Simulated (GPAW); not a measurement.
## Screening of a field by W2CS2 MXene monolayer

The cell holds 5 atoms: 2 S, 2 W and 1 C. Cell: a = 3.271 Å, b = 3.271 Å, c = 19.366 Å, α = 90.0°, β = 90.0°, γ = 120.0°. Vacuum lies along c.

```xyz
5
Lattice="3.2709 0.0000 0.0000 -1.6354 2.8327 0.0000 0.0000 0.0000 19.3664" Properties=species:S:1:pos:R:3
S     0.0000    1.8885    7.0000
W     1.6354    0.9442    8.6169
C     0.0000    0.0000    9.6832
W     0.0000    1.8885   10.7495
S     1.6354    0.9442   12.3664
```

```yaml
method: GPAW, PAW setups; slab in vacuum (and 2 further levels or steps)
program: GPAW 26.7.0
settings_of_one_run: mode pw, cutoff 500 eV, PBE, k mesh (12, 12), fermi-dirac smearing, smearing width 0.05 eV, nbands 160, dipole on, probe 4.8 Å, vac 7 Å
cost: 10 runs, 20 min in all on 1 thread of AMD EPYC 9B45 (Zen 5), shared host (the runs of this entry)
notes: The layer’s cell and atoms come from the relaxation; spin-orbit coupling and temperature are left out.
work_function_upper_and_lower_face: 5.089 and 5.078 eV
dipole_along_the_normal: -5.0e-4 e Å
induced_dipole_per_field: 0.374 e Å per V/Å
out_of_plane_polarisability_per_area_alpha_eps_0_a: 7.30 Å
```

The field induces 0.374 e Å per V/Å, a polarisable thickness α/(ε0 A) of 7.30 Å beside 5.37 Å between the outermost nuclei. A perfect conductor would give the distance between its two image planes; a dielectric of thickness t gives t(1 - 1/ε). The induced dipole is linear in the field over this range.

[Logs are printed without paths, hosts, clocks, repeated set-up lines and the standing remarks that a program may print on its own settings, such as how far it seeks lower states.]

[Hosts, paths, dates, database ids (printed as entryN), source tags and the programs' standing remarks are cut or masked in the printed files.]
